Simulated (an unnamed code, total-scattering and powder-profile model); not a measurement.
**Local structure from G(r)**

The sample is crystalline Ni2AgS2. G(r) = 4πr[ρ(r) − ρ₀] is calculated in real space: each pair gives a Gaussian of variance (Ui + Uj)(1 − δ₂/r² + Qbroad²r²) and weight bi bj/⟨b⟩², damped by exp(−(Qdamp r)²/2) and cut at Qmax. Settings: neutron weights, Uiso Ag 0.0036, Ni 0.0046, S 0.0047 Å², Qmax 30 Å⁻¹, Qdamp 0.017 Å⁻¹, Qbroad 0 Å⁻¹, δ₂ 1 Å², r up to 12.0 Å.

```text
 0.90  -0.78   1.00  -0.85   1.10  -0.95   1.20  -1.02
 1.30  -1.12   1.40  -1.20   1.50  -1.29   1.60  -1.37
 1.70  -1.46   1.80  -1.55   1.90  -1.61   2.00  -1.48
 2.10   0.39   2.20   2.76   2.30   0.77   2.40  -1.70
 2.50  -2.06   2.60  -1.96   2.70  -0.40   2.80   2.67
 2.90   6.54   3.00   4.83   3.10  -0.54   3.20  -2.54
 3.30  -2.54   3.40  -2.68   3.50  -2.71   3.60  -1.36
 3.70   3.95   3.80   5.57   3.90   0.20   4.00  -2.82
 4.10  -3.22   4.20  -2.71   4.30   0.33   4.40   3.61
 4.50   3.71   4.60   2.40   4.70   3.25   4.80   3.01
 4.90  -1.16   5.00  -3.71   5.10  -3.84   5.20  -2.75
 5.30  -1.83   5.40  -3.09   5.50  -4.24   5.60  -4.12
 5.70  -2.31   5.80   1.14   5.90   4.55   6.00   7.95
 6.10   7.26   6.20   0.21   6.30  -4.12   6.40  -3.41
 6.50  -0.47   6.60  -0.53   6.70  -3.30   6.80  -2.86
 6.90   4.07   7.00  12.12   7.10   7.89   7.20  -1.45
 7.30  -5.20   7.40  -4.03   7.50  -0.41   7.60  -0.64
 7.70  -3.63   7.80  -3.08   7.90  -1.12   8.00   2.25
 8.10   4.72   8.20   0.84   8.30  -3.09   8.40  -3.96
 8.50  -4.15   8.60  -4.30   8.70   0.77   8.80   9.04
 8.90   8.65   9.00   2.00   9.10  -3.62   9.20  -6.80
 9.30  -7.40   9.40  -5.52   9.50   1.66   9.60  10.16
 9.70   9.60   9.80   2.82   9.90   0.24  10.00   0.94
10.10  -0.20  10.20   1.00  10.30   2.46  10.40  -0.90
10.50  -4.78  10.60  -5.53  10.70  -4.81  10.80  -4.95
10.90  -4.16  11.00  -1.29  11.10   0.60  11.20  -1.54
11.30  -2.56  11.40  -0.50  11.50   5.78  11.60  13.71
11.70   9.88  11.80  -0.51
```
(pairs of r in Å and G in Å⁻²)

**Question.** Assign the peaks at low r and give the coordination.

| maximum (Å) | G (Å⁻²) | heaviest pairs near it |
| --- | --- | --- |
| 2.21 | 2.8 | Ni–S 2.203 to 2.225 Å, 4 per Ni on average |
| 2.93 | 6.8 | Ag–Ni 2.971 Å, 6 per Ag on average; Ni–Ni 2.888 Å, 3 per Ni on average |
| 3.77 | 6.1 | Ni–Ni 3.773 Å, 6 per Ni on average; Ag–Ag 3.773 Å, 6 per Ag on average |

Weights bi bj/⟨b⟩² an atom pair: Ag–Ag 0.84, Ag–Ni 1.47, Ag–S 0.41, Ni–Ni 2.56, Ni–S 0.71, S–S 0.20.

Further pairs under 3.3 Å, not among the heaviest above: Ag–S 2.758 Å, 6 per Ag.

Below the shortest distance G follows −4πρ₀r with ρ₀ = 0.0683 Å⁻³, a slope of -0.858 Å⁻³. The cut at Qmax adds ripples of period 2π/Qmax = 0.21 Å.

The structure:

Space group P-3m1 (no. 164), a = 3.7726 Å, c = 5.9392 Å.

```csv
site,atom,x,y,z
1a,Ag,0,0,0
2d,Ni,2/3,1/3,0.6597
2d,S,2/3,1/3,0.2850
```

The structure is made up (other elements in a known structure type) and was relaxed with DFT (PBEsol) in that symmetry; it need not be stable.

Run time: 40 s on 4 threads of Arm Neoverse V2, shared host (unnamed code, cell relaxation, PBEsol, spin-polarised, Ni2AgS2, 5 atoms, k-mesh 8×8×5, cutoff 420 eV).

[Logs are printed without paths, hosts, clocks, repeated set-up lines and the standing remarks that a program may print on its own settings, such as how far it seeks lower states.]

[A formula made up here can match a known compound.]
